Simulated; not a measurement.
**h-BN of n layers: modes against thickness**

Aim: how do the zone-centre modes of h-BN of n layers change with n?

Program: an electronic-structure code. Level of theory: DFT PBE+D3(BJ), scalar-relativistic, plane waves, PAW; PAW set soft_1. Results are calculated unless marked as measured.

### Step 1. Set-up

The cell holds 4 atoms: 2 B and 2 N. Cell: a = 2.500 Å, b = 2.500 Å, c = 30.460 Å, α = 90.0°, β = 90.0°, γ = 120.0°. Vacuum lies along c. The height across the vacuum is the one that the program set for its solve, not the one typed.

### Step 2. First relaxation: n = 2

The cell for n = 2 and its atoms are relaxed. The program lengthens the typed cell of 19.3 Å along the normal to 30.5 Å, as its cut-off of the electrostatics needs, and moves no atom.

input.yaml

```yaml
crystal:
  lattice:
    - [2.5, 0.0, 0.0]
    - [-1.25, 2.16506, 0.0]
    - [0.0, 0.0, 19.33]
  atoms:
    - { symbol: B, position: [0.333333, 0.666667, 0.413864] }
    - { symbol: "N", position: [0.666667, 0.333333, 0.413864] }
    - { symbol: B, position: [0.666667, 0.333333, 0.586136] }
    - { symbol: "N", position: [0.333333, 0.666667, 0.586136] }
  periodic: [true, true, false]
kpoints:
  mp_grid: { grid: [12, 12, 1] }
hamiltonian:
  xc: pbe
  dispersion: d3bj
  pseudopotentials: { kind: paw, paw: { folder: soft_1 } }
scf:
  occupations: { method: gaussian, width: 0.02 }
output:
  forces: true
  stress: true
  eigenvalues: true
relax:
  adjacent_minimum: "off"
  f_tol: 0.004
  max_steps: 80
  cell: { stress_2d_tol: 0.01 }
```

Launch:

```sh
$ dft run input.yaml --threads 8 --pin off --max-ram 20480MiB --backend cpu --events-out ev --progress --plain --runs-dir out
```

Numbers of over 12 decimals in the logs are rounded to 6 here.

The log of the run:

```text
[...]
cell:  # Å, volume = 165.8089 Å³
    - [2.507110, 0.0, 0]
    - [-1.253555, 2.171221, 0]
    - [0, 0, 30.460036]
  atoms:
    - { symbol: B, position: [0.333333, 0.666667, 0.262246] }
    - { symbol: N, position: [0.666667, 0.333333, 0.262196] }
    - { symbol: B, position: [0.666667, 0.333333, 0.372356] }
    - { symbol: N, position: [0.333333, 0.666667, 0.372407] }
[key lines of the parts left out:]
SCF converged after 5 iterations
Free energy (F): -1085.270214 eV
Fermi energy:    -3.609615 eV
P = ½ c Tr σ = 0.0010 N/m
```

Wall time 4.1 s (8 threads of Arm Neoverse V1, shared host); peak memory 0.52 GiB; 26 s of CPU time.

The steps of the relaxation:

```
step  energy less that of the first step (eV)  largest force component (eV/Å)  volume (Å³)
   1                                   0.0000                          0.0262       164.87
   2                                  -0.0013                          0.0176       165.43
   3                                  -0.0016                          0.0099       165.81
   4                                  -0.0017                          0.0020       165.80
  5*                                  -0.0021                          0.0020       165.80
   6                                  -0.0020                          0.0002       165.81
  7*                                  -0.0021                          0.0002       165.81
```

Relaxation steps marked * repeat the geometry before them on a plane-wave basis chosen anew for their cell, so energy and pressure can jump there.

Forces are held to the 12 operations that the run works with; a distortion that breaks them can't arise in this run.

```
cell as run  before  after  change
      a (Å)   2.500  2.507  +0.3 %
      b (Å)   2.500  2.507  +0.3 %
```

The atoms that moved most (Å, along periodic axes as changes of fractional coordinates times the final cell, across vacuum about the mean position):

```
atom     dx     dy      dz  length
  N2  0.000  0.000  -0.014   0.014
  N4  0.000  0.000   0.014   0.014
  B3  0.000  0.000   0.012   0.012
  B1  0.000  0.000  -0.012   0.012
```

The relaxed structure:

```cif
data_structure
_symmetry_space_group_name_H-M 'P 1'
_symmetry_Int_Tables_number 1
_cell_length_a 2.5071
_cell_length_b 2.5071
_cell_length_c 30.4600
_cell_angle_alpha 90.000
_cell_angle_beta 90.000
_cell_angle_gamma 120.000
_cell_volume 165.81
loop_
_atom_site_label
_atom_site_type_symbol
_atom_site_fract_x
_atom_site_fract_y
_atom_site_fract_z
_atom_site_occupancy
B1 B 0.33333 0.66667 0.26225 1
N2 N 0.66667 0.33333 0.26220 1
B3 B 0.66667 0.33333 0.37236 1
N4 N 0.33333 0.66667 0.37241 1
```

This step gave:

- gap on the k-mesh: 4.508 eV

The relaxation ends with a first cell vector of 2.507 Å.

### Step 3. A member of the series: n = 2

The relaxation for n = 2 is finished with tight tolerances.

input.yaml, the sections that differ from step 2:

```yaml
crystal:
  lattice:
    - [2.5071099027, 0.0, 0.0]
    - [-1.2535549514, 2.1712208659, 0.0]
    - [0.0, 0.0, 30.46003552]
  atoms:
    - { symbol: B, position: [0.3333333333, 0.6666666667, 0.2622457217] }
    - { symbol: "N", position: [0.6666666667, 0.3333333333, 0.2621955122] }
    - { symbol: B, position: [0.6666666667, 0.3333333333, 0.372356296] }
    - { symbol: "N", position: [0.3333333333, 0.6666666667, 0.3724065055] }
  periodic: [true, true, false]
scf:
  occupations: { method: fixed }
relax:
  adjacent_minimum: "off"
  f_tol: 0.001
  max_steps: 60
  cell: { stress_2d_tol: 0.002 }
# kpoints, hamiltonian, output: as in step 2
```

The log of the run:

```text
[...]
Crystal: 4 atoms, lattice volume = 165.809 Å³
Basis set: ecut = 420 eV, 3215 PW (Γ), exchange–correlation on 36×36×432 points (8 copies of the dense FFT grid, shifted against one another)
Bands: 12, of which v1, the nominal top of the filled ones, is band 8 counted from 1 (7 counted from 0)
Symmetry: 12 space group operations
[...]
k-points: 19 of 144
[...]
cell:  # Å, volume = 165.8089 Å³
    - [2.507110, 2.8867566578129862e-11, 0.0]
    - [-1.253555, 2.171221, 0.0]
    - [0.0, 0.0, 30.46003552]
  atoms:
    - { symbol: B, position: [0.333333, 0.666667, 0.2622457217] }
    - { symbol: N, position: [0.666667, 0.333333, 0.2621955122] }
    - { symbol: B, position: [0.666667, 0.333333, 0.372356] }
    - { symbol: N, position: [0.333333, 0.666667, 0.3724065055] }
[key lines of the parts left out:]
SCF converged after 8 iterations
Free energy (F): -1085.270214 eV
Fermi energy:    -5.863404 eV
P = ½ c Tr σ = 0.0010 N/m
```

Wall time 1.4 s (8 threads); peak memory 0.51 GiB.

Little changed from the start: no atom moved by 0.005 Å and no cell edge by 0.1 %.

The largest force component left is 0.16 meV/Å.

### Step 4. Modes of this member: n = 2

Phonons follow from the second derivative of the energy, found here by linear response.

The zone-centre modes follow for n = 2.

input.yaml, the sections that differ from step 3:

```yaml
crystal:
  lattice:
    - [2.5071099027, 0.0, 0.0]
    - [-1.2535549514, 2.1712208658, 0.0]
    - [0.0, 0.0, 30.46003552]
  atoms:
    - { symbol: B, position: [0.3333333333, 0.6666666667, 0.2622457217] }
    - { symbol: "N", position: [0.6666666667, 0.3333333333, 0.2621955122] }
    - { symbol: B, position: [0.6666666667, 0.3333333333, 0.372356296] }
    - { symbol: "N", position: [0.3333333333, 0.6666666667, 0.3724065055] }
  periodic: [true, true, false]
output:
  eigenvalues: true
phonons:
  method: dfpt
# kpoints, hamiltonian, scf: as in step 3
# relax: removed
```

The log of the run:

```text
Warning: crystal.symmetry: narrowed to the stabiliser of the run's FFT grids — unitary ops 12 → 6. A phonons.method: dfpt run fills in the rows of the dynamical matrix that it does not solve by its symmetry operations, which is exact only for operations that map its FFT grids onto themselves: filled in by any other, the frequencies could depend on the order in which like atoms are typed, or, by more than the grids' own error, on where the crystal sits among the grids' points. Excluded: 6 operations. The run can therefore solve more perturbations, solve them on more k-points, or both, and cost more. [rest of the remark cut]
[...]
Crystal: 4 atoms, lattice volume = 165.809 Å³
Basis set: ecut = 420 eV, 3215 PW (Γ), exchange–correlation on 36×36×432 points (8 copies of the dense FFT grid, shifted against one another)
Bands: 12, of which v1, the nominal top of the filled ones, is band 8 counted from 1 (7 counted from 0)
Symmetry: 12 space group operations
k-points: 43 of 144 (irreducible under 2 space group operations, time reversal used)
[...]
SCF iter   1: F=—  HF=-1088.837950 eV  |F-HF|=—  |Δ(HF+E_count)|=         —  Δρ=7.77e-2  dr2=1.01e1  ethr=3.10e-3  ⟨swp⟩=6.7  Hψ=3795  notcnv=0  defer=82
[...]
SCF iter  10: F=-1085.270214 eV  HF=-1085.270214 eV  |F-HF|=6.37e-12  |Δ(HF+E_count)|=  1.48e-10  Δρ=1.29e-7  dr2=2.29e-11  ethr=1.00e-12  ⟨swp⟩=17.2  Hψ=6066  notcnv=0
SCF 1 converged in 10 iterations: F = -1085.270214 eV  dr2 = 2.29e-11
[...]
DFPT response loops at Γ: preconditioner auto → none (the input reference at scf.mixing.eps_inf says where Resta's filter doesn't serve); β = 0.50; Broyden in place of MSR1
SCF converged after 10 iterations
Free energy (F): -1085.270214 eV
[...]
Internal energy: -1085.270214 eV  (E = F + TS)
E sigma→0 (E₀):  -1085.270214 eV
Fermi energy:    -5.863408 eV
[...]
--- Band table (eV; the first three rows and the last of 43) ---
  k-point 0: bands = [... 4 lower, -7.1829, -7.1829, -7.1665, -7.1665, -1.0363 (-1.0364°), -0.5548 (-0.5568°), 0.3899, 0.5750]
  k-point 1: bands = [... 4 lower, -7.7399, -7.7260, -7.4415, -7.4230, -0.8040 (-0.8042°), -0.3396 (-0.3415°), 0.6136, 0.7943]
  k-point 2: bands = [... 4 lower, -9.1444, -9.1308, -8.0711, -8.0487, -0.1442 (-0.1444°), 0.2892 (0.2877°), 1.2709, 1.4452]
  k-point 42: bands = [... 4 lower, -11.7157, -11.6917, -7.2713, -6.6526, -0.2381, 0.0311, 4.6155, 5.2291]
  ° read free of the cell's end (the report's vacuum.weakly_bound_levels)
--- Phonons (Γ-DFPT): 8 representative perturbations + reference, on 43 of 144 k-points (Σ response iterations 41) ---
  ASR residual: 2.159e-4 → 0.000e0 eV/Å²; symmetrization residual: 6.626e-6 eV/Å²
  The last average, over the group as it would stand without the narrowing to the FFT grids, took up to 4.259e-6 eV/Å² of the zone centre's force constants
  pairwise dispersion correction: d3bj (s6 = 1.0, s8 = 0.7875, a1 = 0.4289, a2_bohr = 4.4407), with the weights of each atom's references fixed at the reference crystal's, and the forces and stress that the weights' published response gives there kept as a pressure on the atom's counted neighbours (hamiltonian.dispersion)
  ASR residual per site (eV/Å²): 8.88e-5 2.16e-4 8.87e-5 2.16e-4
  Γ frequencies (cm⁻¹): 0.00 0.00 0.00 29.92 29.92 76.54 798.65 802.37 1352.01 1352.01 1352.07 1352.07
  non-analytic LO–TO correction: not included (Born effective charges unavailable; polar crystals: no LO–TO splitting at Γ)
```

Wall time 12 s (8 threads); peak memory 0.73 GiB; 88 s of CPU time.

The column dr2 measures how far the density is from self-consistency, as an energy; F and HF (Harris–Foulkes) agree once it is small.

Numbers from this step:

```yaml
sum_rule_residual_before_enforcement: 2.16e-4 eV/Å²
point_group: -3m
highest_mode_at_the_zone_centre_of_this_cell_no_lo_to_term: 1352 cm⁻¹
lowest_mode_at_the_zone_centre_of_this_cell_translations_apart: 29.92 cm⁻¹
```

Without the LO-TO term. Patterns of degenerate modes are one choice out of their space. The modes at Γ (shares of kinetic energy by element, %):

```
mode  frequency (cm⁻¹)  symmetry  B %  N %
   1               0.0  acoustic   44   56
   2               0.0  acoustic   44   56
   3               0.0  acoustic   44   56
   4              29.9        Eg   44   56
   5              29.9        Eg   44   56
   6              76.5       A1g   44   56
   7             798.6       A1g   56   44
   8             802.4       A2u   56   44
   9            1352.0        Eg   56   44
  10            1352.0        Eg   56   44
  11            1352.1        Eu   56   44
  12            1352.1        Eu   56   44
```

Displacements in mode 5 (29.9 cm⁻¹), the largest set to 1:
```
B1   0.54 -1.00  0.00
N2   0.54 -1.00  0.00
B3  -0.54  1.00  0.00
N4  -0.54  1.00  0.00
```

Displacements in mode 7 (798.6 cm⁻¹), the largest set to 1:
```
B1   0.00  0.00  1.00
N2   0.00  0.00 -0.78
B3   0.00  0.00 -1.00
N4   0.00  0.00  0.78
```

With the three translations set apart, the lowest mode of the cell is real, 29.9 cm⁻¹, and the highest lies at 1352.1 cm⁻¹.

### Step 5. First relaxation: n = 4

The cell for n = 4 and its atoms are relaxed. The program lengthens the typed cell of 26.0 Å along the normal to 43.8 Å, as its cut-off of the electrostatics needs, and moves no atom.

System of this step: BN. The cell holds 8 atoms: 4 B and 4 N. Cell: a = 2.500 Å, b = 2.500 Å, c = 43.780 Å, α = 90.0°, β = 90.0°, γ = 120.0°. Vacuum lies along c.

input.yaml

```yaml
crystal:
  lattice:
    - [2.5, 0.0, 0.0]
    - [-1.25, 2.16506, 0.0]
    - [0.0, 0.0, 25.99]
  atoms:
    - { symbol: B, position: [0.333333, 0.666667, 0.307811] }
    - { symbol: "N", position: [0.666667, 0.333333, 0.307811] }
    - { symbol: B, position: [0.666667, 0.333333, 0.435937] }
    - { symbol: "N", position: [0.333333, 0.666667, 0.435937] }
    - { symbol: B, position: [0.333333, 0.666667, 0.564063] }
    - { symbol: "N", position: [0.666667, 0.333333, 0.564063] }
    - { symbol: B, position: [0.666667, 0.333333, 0.692189] }
    - { symbol: "N", position: [0.333333, 0.666667, 0.692189] }
  periodic: [true, true, false]
kpoints:
  mp_grid: { grid: [12, 12, 1] }
hamiltonian:
  xc: pbe
  dispersion: d3bj
  pseudopotentials: { kind: paw, paw: { folder: soft_1 } }
scf:
  occupations: { method: gaussian, width: 0.02 }
output:
  forces: true
  stress: true
  eigenvalues: true
relax:
  adjacent_minimum: "off"
  f_tol: 0.004
  max_steps: 80
  cell: { stress_2d_tol: 0.01 }
```

The log of the run:

```text
[...]
Crystal: 8 atoms, lattice volume = 236.966 Å³
Basis set: ecut = 420 eV, 4581 PW (Γ), exchange–correlation on 36×36×600 points (8 copies of the dense FFT grid, shifted against one another)
Bands: 24, of which v1, the nominal top of the filled ones, is band 16 counted from 1 (15 counted from 0)
Symmetry: 12 space group operations
[...]
atoms:
    - { symbol: B, position: [0.333333, 0.666667, 0.182824] }
    - { symbol: N, position: [0.666667, 0.333333, 0.182787] }
    - { symbol: B, position: [0.666667, 0.333333, 0.258952] }
    - { symbol: N, position: [0.333333, 0.666667, 0.258950] }
    - { symbol: B, position: [0.333333, 0.666667, 0.334698] }
    - { symbol: N, position: [0.666667, 0.333333, 0.334700] }
    - { symbol: B, position: [0.666667, 0.333333, 0.410827] }
    - { symbol: N, position: [0.333333, 0.666667, 0.410864] }
[key lines of the parts left out:]
SCF converged after 7 iterations
Free energy (F): -2170.652786 eV
Fermi energy:    -3.697671 eV
P = ½ c Tr σ = -0.0013 N/m
```

Elapsed: 11 s, on 8 threads; peak memory 0.75 GiB; 78 s of CPU time.

Relaxation path:

```
step  energy less that of the first step (eV)  largest force component (eV/Å)  volume (Å³)
   1                                   0.0000                          0.0238       236.97
   2                                  -0.0019                          0.0145       237.73
   3                                  -0.0022                          0.0226       238.34
   4                                  -0.0026                          0.0063       238.18
   5                                  -0.0026                          0.0003       238.18
  6*                                  -0.0033                          0.0003       238.18
   7                                  -0.0033                          0.0001       238.20
  8*                                  -0.0033                          0.0001       238.20
```

Relaxation steps marked * repeat the geometry before them on a plane-wave basis chosen anew for their cell, so energy and pressure can jump there.

Forces are held to the 12 operations that the run works with; a distortion that breaks them can't arise in this run.

```
cell as run  before  after  change
      a (Å)   2.500  2.506  +0.3 %
      b (Å)   2.500  2.506  +0.3 %
```

The relaxed structure:

```xyz
8
Lattice="2.5065 0.0000 0.0000 -1.2532 2.1707 0.0000 0.0000 0.0000 43.7800" Properties=species:S:1:pos:R:3
B     0.0000    1.4471    8.0040
N     1.2532    0.7236    8.0024
B     1.2532    0.7236   11.3369
N     0.0000    1.4471   11.3368
B     0.0000    1.4471   14.6531
N     1.2532    0.7236   14.6532
B     1.2532    0.7236   17.9860
N     0.0000    1.4471   17.9876
```

This step gave:

```
gap on the k-mesh : 4.324 eV
```

The relaxation ends with a first cell vector of 2.506 Å.

(Part 1 of 2 ends here.)

[Logs are printed without paths, hosts, clocks, repeated set-up lines and the standing remarks that a program may print on its own settings, such as how far it seeks lower states.]

[Hosts, paths, dates, database ids (printed as entryN), source tags and the programs' standing remarks are cut or masked in the printed files.]
